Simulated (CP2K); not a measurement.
**NEXAFS of 1,2-azaborine from linear-response TDDFT**

Where do the core excitations of 1,2-azaborine lie (N K edge), and which settings decide that?

Main program and level: CP2K 2026.2; linear-response TDDFT with core-valence separation, all-electron GAPW.

**1. Starting point**

Bond lengths: C1–C2 1.486 Å, C2–C3 1.344 Å, C3–N4 1.436 Å, N4–B5 1.523 Å, C1–C6 1.339 Å, B5–C6 1.561 Å, C1–H7 1.082 Å, C2–H8 1.082 Å, C3–H9 1.083 Å, N4–H10 1.044 Å, B5–H11 1.181 Å, C6–H12 1.082 Å. Angles: C1–C2–C3 121.9°, C1–C2–H8 118.8°, C3–C2–H8 119.3°, C2–C1–C6 122.3°, C2–C1–H7 118.6°, C6–C1–H7 119.1°, C2–C3–N4 121.5°, C2–C3–H9 119.3°, N4–C3–H9 119.2°, C3–N4–B5 119.5°, C3–N4–H10 120.4°, B5–N4–H10 120.2°, N4–B5–C6 115.8°, N4–B5–H11 121.8°.

**2. Relaxing the start structure**

The start structure is a rough guess, built from the bonding pattern.

run.inp reads:

```
&GLOBAL
  PROJECT mol
  RUN_TYPE GEO_OPT
  PRINT_LEVEL LOW
  PREFERRED_DIAG_LIBRARY SCALAPACK
&END GLOBAL
&MOTION
  &GEO_OPT
    OPTIMIZER BFGS
    MAX_ITER 60
    MAX_FORCE 6.0E-4
    MAX_DR 6.0E-3
    RMS_DR 3.0E-3
  &END GEO_OPT
&END MOTION
&FORCE_EVAL
  &DFT
    BASIS_SET_FILE_NAME BASIS_MOLOPT_UZH
    POTENTIAL_FILE_NAME POTENTIAL_UZH
    CHARGE 0
    &MGRID
      CUTOFF 320
      REL_CUTOFF 40
    &END MGRID
    &SCF
      EPS_SCF 1.0E-6
      MAX_SCF 60
    &END SCF
    &XC
      &XC_FUNCTIONAL PBE
      &END XC_FUNCTIONAL
    &END XC
  &END DFT
  &SUBSYS
    &CELL
      ABC 13 13 13
      PERIODIC XYZ
    &END CELL
    &TOPOLOGY
      &CENTER_COORDINATES
      &END CENTER_COORDINATES
    &END TOPOLOGY
    &COORD
      C     1.190800   -0.763500    0.002900
      C    -0.156000   -1.386900    0.071500
      C    -1.280900   -0.651700    0.068000
      N    -1.238900    0.782200   -0.002500
      B     0.107500    1.489500   -0.075000
      C     1.362900    0.562500   -0.066000
      H     2.060800   -1.407600    0.009200
      H    -0.228600   -2.465600    0.125700
      H    -2.240500   -1.150100    0.119500
      H    -2.123100    1.336600   -0.004000
      H     0.189600    2.666300   -0.134200
      H     2.356400    0.988400   -0.115000
    &END COORD
    &KIND C
      BASIS_SET TZV2P-MOLOPT-PBE-GTH-q4
      POTENTIAL GTH-PBE-q4
    &END KIND
    &KIND N
      BASIS_SET TZV2P-MOLOPT-PBE-GTH-q5
      POTENTIAL GTH-PBE-q5
    &END KIND
    &KIND B
      BASIS_SET TZV2P-MOLOPT-PBE-GTH-q3
      POTENTIAL GTH-PBE-q3
    &END KIND
    &KIND H
      BASIS_SET TZV2P-MOLOPT-PBE-GTH-q1
      POTENTIAL GTH-PBE-q1
    &END KIND
  &END SUBSYS
&END FORCE_EVAL
```

Command:

```bash
$ OMP_NUM_THREADS=2 cp2k.psmp -i run.inp -o run.out
```

Numbers of over 12 decimals in the logs are rounded to 6 here.

The log of the run:

```text
 [... set-up and first SCF ...]
    19 DIIS/Diag.  0.69E-07    1.7     0.00000017       -39.0989169433 -1.27E-12
  *** SCF run converged in    19 steps ***
  Electronic density on regular grids:        -29.9999999999        0.0000000001
  Core density on regular grids:               29.9999999974       -0.0000000026
  Total charge density on r-space grids:       -0.0000000025
  Total charge density g-space grids:          -0.0000000025
  Overlap energy of the core charge distribution:               5.52079e-06
[...]
Total charge density on r-space grids:       -0.0000000024
  Total charge density g-space grids:          -0.0000000024
  Overlap energy of the core charge distribution:               4.5557e-06
  Self energy of the core charge distribution:                -92.666600
  Core Hamiltonian energy:                                     29.022195
  Hartree energy:                                              37.226975
  Exchange-correlation energy:                                -12.696553
  Total energy:                                               -39.113979
 ENERGY| Total FORCE_EVAL ( QS ) energy [hartree]            -39.113979
```

The job ended after 5.3 min (2 threads of Arm Neoverse V1, shared host; peak memory 1.2 GiB).

The optimisation converged. Bond lengths (Å): C1–C2 1.422, C1–C6 1.384, C2–C3 1.374, C3–N4 1.369, N4–B5 1.441, B5–C6 1.509, C–H 1.088 to 1.094, N–H 1.017, B–H 1.198.

**3. N K edge, PBEh(45%), aug-cc-pVDZ**

One atom of each bonding pattern is excited: N4 (bonded to B, C and H).

run.inp reads:

```
&GLOBAL
  PROJECT mol
  RUN_TYPE ENERGY
  PRINT_LEVEL LOW
  PREFERRED_DIAG_LIBRARY SCALAPACK
&END GLOBAL
&FORCE_EVAL
  &DFT
    BASIS_SET_FILE_NAME EMSL_BASIS_SETS
    POTENTIAL_FILE_NAME POTENTIAL
    AUTO_BASIS RI_XAS MEDIUM
    CHARGE 0
    &MGRID
      CUTOFF 300
      REL_CUTOFF 50
      NGRIDS 5
    &END MGRID
    &QS
      METHOD GAPW
    &END QS
    &POISSON
      PERIODIC NONE
      PSOLVER WAVELET
    &END POISSON
    &SCF
      SCF_GUESS ATOMIC
      EPS_SCF 1.0E-07
      MAX_SCF 60
    &END SCF
    &XC
      &XC_FUNCTIONAL
        &HYB_GGA_XC_PBEH
          _BETA 0.45
        &END HYB_GGA_XC_PBEH
      &END XC_FUNCTIONAL
      &HF
        FRACTION 0.45
        &MEMORY
          MAX_MEMORY 6000
        &END MEMORY
      &END HF
    &END XC
    &XAS_TDP
      &DONOR_STATES
        DEFINE_EXCITED BY_INDEX
        ATOM_LIST 4
        STATE_TYPES 1s
        N_SEARCH 6
        LOCALIZE
      &END DONOR_STATES
      TAMM_DANCOFF T
      N_EXCITED 30
      GRID N 150 200
      &KERNEL
        RI_REGION 3
        &XC_FUNCTIONAL
          &HYB_GGA_XC_PBEH
            _BETA 0.45
          &END HYB_GGA_XC_PBEH
        &END XC_FUNCTIONAL
        &EXACT_EXCHANGE
          FRACTION 0.45
        &END EXACT_EXCHANGE
      &END KERNEL
    &END XAS_TDP
    &LOCALIZE
    &END LOCALIZE
  &END DFT
  &SUBSYS
    &CELL
      ABC 14 14 14
      PERIODIC NONE
    &END CELL
    &TOPOLOGY
      &CENTER_COORDINATES
      &END CENTER_COORDINATES
    &END TOPOLOGY
    &COORD
      C     1.164787   -0.786849    0.003846
      C    -0.121846   -1.387934    0.075668
      C    -1.249585   -0.603153    0.070412
      N    -1.148473    0.760388   -0.003316
      B     0.103694    1.470367   -0.078793
      C     1.325743    0.585380   -0.072408
      H     2.034051   -1.450523    0.010315
      H    -0.229484   -2.469440    0.134589
      H    -2.251786   -1.026795    0.123045
      H    -2.032322    1.263174   -0.001873
      H     0.062937    2.666266   -0.137235
      H     2.342282    0.979119   -0.124251
    &END COORD
    &KIND C
      BASIS_SET aug-cc-pVDZ
      POTENTIAL ALL
    &END KIND
    &KIND N
      BASIS_SET aug-cc-pVDZ
      POTENTIAL ALL
    &END KIND
    &KIND B
      BASIS_SET aug-cc-pVDZ
      POTENTIAL ALL
    &END KIND
    &KIND H
      BASIS_SET aug-cc-pVDZ
      POTENTIAL ALL
    &END KIND
  &END SUBSYS
&END FORCE_EVAL
```

The log of the run:

```text
[banner, memory and clock lines left out]
 [... set-up lines ...]
 [... banner ...]
 TOTAL NUMBERS AND MAXIMUM NUMBERS
  Total number of            - Atomic kinds:                                   4
                             - Atoms:                                         12
                             - Shell sets:                                    78
                             - Shells:                                        84
                             - Primitive Cartesian functions:                144
                             - Cartesian basis functions:                    204
                             - Spherical basis functions:                    192
  Maximum angular momentum of the orbital basis functions:                     2
 SCF PARAMETERS         Density guess:                                    ATOMIC
                        max_scf:                                              60
                        max_scf_history:                                       0
                        max_diis:                                              4
                        eps_scf:                                        1.00E-07
                        eps_scf_history:                                0.00E+00
                        eps_diis:                                       1.00E-01
                        eps_eigval:                                     1.00E-05
                        level_shift [a.u.]:                             0.000000
                        Mixing method:                           DIRECT_P_MIXING
                        No outer SCF
 Extrapolation method: initial_guess
 Number of electrons:                                                         42
 Number of occupied orbitals:                                                 21
 Number of molecular orbitals:                                                21
 Number of orbital functions:                                                192
 Number of independent orbital functions:                                    192
 SCF WAVEFUNCTION OPTIMIZATION
  Step     Update method      Time    Convergence         Total energy    Change
     1 P_Mix/Diag. 0.40E+00   19.5     1.80643599      -237.2098985411 -2.37E+02
     2 P_Mix/Diag. 0.40E+00    4.3     0.92865809      -236.2785137023  9.31E-01
     3 P_Mix/Diag. 0.40E+00    4.2     0.50928219      -235.8587014772  4.20E-01
     4 P_Mix/Diag. 0.40E+00    4.3     0.29474806      -235.6602348033  1.98E-01
     5 P_Mix/Diag. 0.40E+00    4.2     0.17555661      -235.5610567676  9.92E-02
     6 P_Mix/Diag. 0.40E+00    4.2     0.10391238      -235.5089494451  5.21E-02
     7 P_Mix/Diag. 0.40E+00    4.2     0.06104004      -235.4804429941  2.85E-02
     8 DIIS/Diag.  0.17E-02    4.2     0.05867639      -235.4643714205  1.61E-02
     9 DIIS/Diag.  0.16E-03    4.2     0.00011990      -235.4418330349  2.25E-02
    10 DIIS/Diag.  0.16E-03    4.2     0.00028262      -235.4418330254  9.49E-09
    11 DIIS/Diag.  0.75E-04    4.2     0.00012325      -235.4418331809 -1.56E-07
    12 DIIS/Diag.  0.23E-04    4.2     0.00005078      -235.4418332160 -3.50E-08
    13 DIIS/Diag.  0.96E-05    4.2     0.00000915      -235.4418332181 -2.12E-09
    14 DIIS/Diag.  0.51E-05    4.1     0.00000450      -235.4418332183 -2.10E-10
    15 DIIS/Diag.  0.28E-05    4.2     0.00000184      -235.4418332183 -2.58E-11
    16 DIIS/Diag.  0.72E-06    4.1     0.00000081      -235.4418332183 -5.68E-12
    17 DIIS/Diag.  0.25E-06    4.0     0.00000028      -235.4418332183 -2.84E-14
    18 DIIS/Diag.  0.14E-06    4.0     0.00000013      -235.4418332183 -1.14E-13
    19 DIIS/Diag.  0.28E-07    4.0     0.00000001      -235.4418332183 -1.99E-13
  *** SCF run converged in    19 steps ***
  Electronic density on regular grids:        -30.8034450977       11.1965549023
  Core density on regular grids:               42.0000000000       -0.0000000000
  Hard and soft densities (Lebedev):         -226.7744225840     -215.5778671054
  Total Rho_soft + Rho1_hard - Rho1_soft      -42.0000005764
  Total charge density (r-space):              -0.0000005764
  Total Rho_soft + Rho0_soft (g-space):        -0.0000006503
  Overlap energy of the core charge distribution:               1.82526e-05
  Self energy of the core charge distribution:               -188.965745
  Core Hamiltonian energy:                                    -40.271574
  Hartree energy:                                              75.059645
  Exchange-correlation energy:                                 -7.794589
  Hartree-Fock Exchange energy:                               -15.017085
  GAPW| Exc from hard and soft atomic rho1:                   -11.853308
  GAPW| local Eh = 1 center integrals:                        -46.599197
  Total energy:                                              -235.441833
  !===========================================================================!
  !                              XAS TDP                                      !
  !    Starting TDDFPT driven X-rays absorption spectroscopy calculations     !
  !===========================================================================!
  # Create and initialize the XAS_TDP environment
 LOCALIZE| The spread relative to a set of orbitals is computed
 LOCALIZE| Orbitals to be localized: Those with index between          1 and        6
 LOCALIZE| Spread defined by the Berry phase operator
 LOCALIZE| Optimal unitary transformation generated by Jacobi algorithm
  XAS_TDP| Reference calculation: Restricted Closed-Shell Kohn-Sham
  XAS_TDP| Tamm-Dancoff Approximation (TDA): On
  XAS_TDP| Transition Dipole Representation: VELOCITY
  XAS_TDP| EPS_PGF_XAS: 1.0E-05 (= EPS_PGF_ORB)
  XAS_TDP| EPS_FILTER: 1.0E-10
  XAS_TDP| Radial Grid(s) Info: Kind,  na,  nr
                                   N, 150, 200
  XAS_TDP| RI Region's Radius:  3.00 Ang
  XAS_TDP| XC Kernel Functional(s) used for the kernel:
 [... set-up lines ...]
  XAS_TDP| Exact Exchange Kernel: Yes
  EXACT_EXCHANGE| Scale: 0.450
  EXACT_EXCHANGE| Potential : Coulomb
  EXACT_EXCHANGE| EPS_SCREENING: 1.0E-08
  XAS_TDP| Overlap matrix occupation:  1.00
  # Localizing core orbitals for better identification
    Spread Functional     sum_in -w_i ln(|z_in|^2)    sum_in w_i(1-|z_in|^2)
                          sum_in w_i(1-|z_in|^2)/n
    Initial Spread (Berry) :                 0.6190049297        0.6183775065
                                             0.1030629177
    Localization by iterative Jacobi rotation
    Localization  for spin   1 converged in      2 iterations
    Spread Functional     sum_in -w_i ln(|z_in|^2)    sum_in w_i(1-|z_in|^2)
                          sum_in w_i(1-|z_in|^2)/n
    Total Spread (Berry) :                   0.6105753553        0.6099640110
                                             0.1016606685
  # Diagonalize localized MOs wrt the KS matrix in the subspace of each excited
    atom for better donor state identification.
  # Assign the relevant subset of the    6  lowest energy MOs to excited atoms
                    Associated    Associated        Distance to   MO spread (Ang^2)
  Spin  MO index    atom index     atom kind    MO center (Ang)   -w_i ln(|z_ij|^2)
     1         1             4             N          6.790E-05           1.986E-02
  # Integrating the xc kernel on the atomic grids ...
      Excited atom, natoms in RI_REGION:
                 4                    9
  # Computing the RI 3-center Coulomb integrals ...
  # Computing the RI 3-center Exchange integrals for batch    1(/   1) of 1 atoms of kind: N
  # Start of calculations for donor state of type 1s for atom   4 of kind N
    The following localized MO(s) have been associated with the donor state(s)
    based on the overlap with the components of a minimal STO basis:
                                             Spin   MO index     overlap(sum)
                                                1          1          0.99166
    The next best overlap for spin 1 is 0.00000 for MO with index    1
    Mulliken population analysis retricted to the associated MO(s) yields:
                                                  Spin  MO index     charge
                                                     1         1      0.991
    Calculations done:
    First singlet XAS excitation energy (eV):                396.726046
  !===========================================================================!
  !     End of TDDFPT driven X-rays absorption spectroscopy calculations      !
  !===========================================================================!
 ENERGY| Total FORCE_EVAL ( QS ) energy [hartree]           -235.441833
```

The job ended after 1.7 min (2 threads; peak memory 2.2 GiB).

192 basis functions. The leading line of an atom is its first one with 35 % of the strongest within 2.5 eV of its lowest line over the strength cut. The first lines with a strength over 0.0015, states within 0.01 eV together:

```tsv
atom	energy (eV)	states	strength, one atom
N4 (bonded to B, C and H)	396.73	1	0.0325
	398.61	1	0.0149
	400.36	1	0.0022
	401.66	1	0.0039
	402.20	1	0.0041
	402.27	1	0.0044
	402.53	1	0.0037
```

On this uncorrected scale the thresholds (GW2X ionisation energy less its shift, from the run below) lie at N4 401.3 eV; lines above them are discretised continuum.

Broadened with Gaussians of full width 0.5 eV, alike atoms added (oscillator strength per eV; rows of zeros left out):

```tsv
E (eV)	sum
396.25	0.005
396.50	0.035
396.75	0.060
397.00	0.027
397.25	0.003
398.25	0.007
398.50	0.025
398.75	0.023
399.00	0.006
399.25	0.001
400.00	0.001
400.25	0.004
400.50	0.005
400.75	0.005
401.00	0.005
401.25	0.004
401.50	0.006
401.75	0.009
402.00	0.013
402.25	0.021
402.50	0.018
402.75	0.018
403.00	0.020
403.25	0.013
403.50	0.007
403.75	0.011
404.00	0.027
404.25	0.039
404.50	0.038
404.75	0.021
```

**4. GW2X correction, N K edge**

Changed: GW2X switched on. The orbitals of the earlier run with this functional and basis are copied in, so most of the SCF is skipped.

run.inp: that of step 3 with these lines changed.

```diff
@@ -25,3 +25,3 @@
     &SCF
-      SCF_GUESS ATOMIC
+      SCF_GUESS RESTART
       EPS_SCF 1.0E-07
@@ -64,2 +64,4 @@
       &END KERNEL
+      &GW2X
+      &END GW2X
     &END XAS_TDP
```

The log of the run:

```text
 [... SCF ...]
 Total energy:                                              -235.441833
 [...]
  # Start of calculations for donor state of type 1s for atom   4 of kind N
    The following localized MO(s) have been associated with the donor state(s)
    based on the overlap with the components of a minimal STO basis:
                                             Spin   MO index     overlap(sum)
                                                1          1          0.99166
    The next best overlap for spin 1 is 0.00000 for MO with index    1
    Mulliken population analysis retricted to the associated MO(s) yields:
                                                  Spin  MO index     charge
                                                     1         1      0.991
    - GW2X correction for donor MO with spin  1 and MO index    1:
                             iteration                convergence (eV)
                                     1                       14.104516
                                     2                        3.770612
                                     3                        0.090955
                                     4                        0.000044
      Final GW2X shift for this donor MO (eV):   4.806590
    Calculations done:
    First singlet XAS excitation energy (eV):                401.532636
    Ionization potentials for XPS (GW2X):                    406.155893
  !===========================================================================!
  !     End of TDDFPT driven X-rays absorption spectroscopy calculations      !
  !===========================================================================!
 ENERGY| Total FORCE_EVAL ( QS ) energy [hartree]           -234.148152
```

Elapsed: 29 s, on 2 threads; peak memory 2.3 GiB.

The closing ENERGY line (-234.148 Ha) differs from the SCF total energy (-235.442 Ha); it is printed after the GW2X step and isn't used here.

Against PBEh(45%) in aug-cc-pVDZ, the leading line moves by +4.80 eV, to 401.53 eV.

```tsv
atom	GW2X shift (eV)	core ionisation energy (eV)	leading line (eV)	term value (eV)
N4	4.81	406.16	401.53	4.63
```

**5. Another functional, N K edge**

Changed: functional from PBEh(45%) to BHandHLYP.

run.inp: that of step 3 with these lines changed.

```diff
@@ -31,8 +31,7 @@
       &XC_FUNCTIONAL
-        &HYB_GGA_XC_PBEH
-          _BETA 0.45
-        &END HYB_GGA_XC_PBEH
+        &HYB_GGA_XC_BHANDHLYP
+        &END HYB_GGA_XC_BHANDHLYP
       &END XC_FUNCTIONAL
       &HF
-        FRACTION 0.45
+        FRACTION 0.5
         &MEMORY
@@ -56,8 +55,7 @@
         &XC_FUNCTIONAL
-          &HYB_GGA_XC_PBEH
-            _BETA 0.45
-          &END HYB_GGA_XC_PBEH
+          &HYB_GGA_XC_BHANDHLYP
+          &END HYB_GGA_XC_BHANDHLYP
         &END XC_FUNCTIONAL
         &EXACT_EXCHANGE
-          FRACTION 0.45
+          FRACTION 0.5
         &END EXACT_EXCHANGE
```

The log of the run:

```text
 [... SCF ...]
 Total energy:                                              -235.559156
 [...]
  # Start of calculations for donor state of type 1s for atom   4 of kind N
    The following localized MO(s) have been associated with the donor state(s)
    based on the overlap with the components of a minimal STO basis:
                                             Spin   MO index     overlap(sum)
                                                1          1          0.99162
    The next best overlap for spin 1 is 0.00000 for MO with index    1
    Mulliken population analysis retricted to the associated MO(s) yields:
                                                  Spin  MO index     charge
                                                     1         1      0.991
    Calculations done:
    First singlet XAS excitation energy (eV):                399.048745
  !===========================================================================!
  !     End of TDDFPT driven X-rays absorption spectroscopy calculations      !
  !===========================================================================!
 ENERGY| Total FORCE_EVAL ( QS ) energy [hartree]           -235.559156
```

Run time: 1.7 min. Hardware: 2 threads; peak memory 2.3 GiB; 2.9 min of CPU time.

Against PBEh(45%) in aug-cc-pVDZ, the leading line moves by +2.32 eV, to 399.05 eV; the strength of N4's goes from 0.0325 to 0.0352. The next line of N4 over the strength cut lies 1.65 eV higher, against 1.88.

(Part 1 of 2 ends here.)

[Banner, clock and machine lines of the logs are left out without a mark of their own.]

[Logs are printed without paths, hosts, clocks, repeated set-up lines and the standing remarks that a program may print on its own settings, such as how far it seeks lower states.]

[Hosts, paths, dates, database ids (printed as entryN), source tags and the programs' standing remarks are cut or masked in the printed files.]
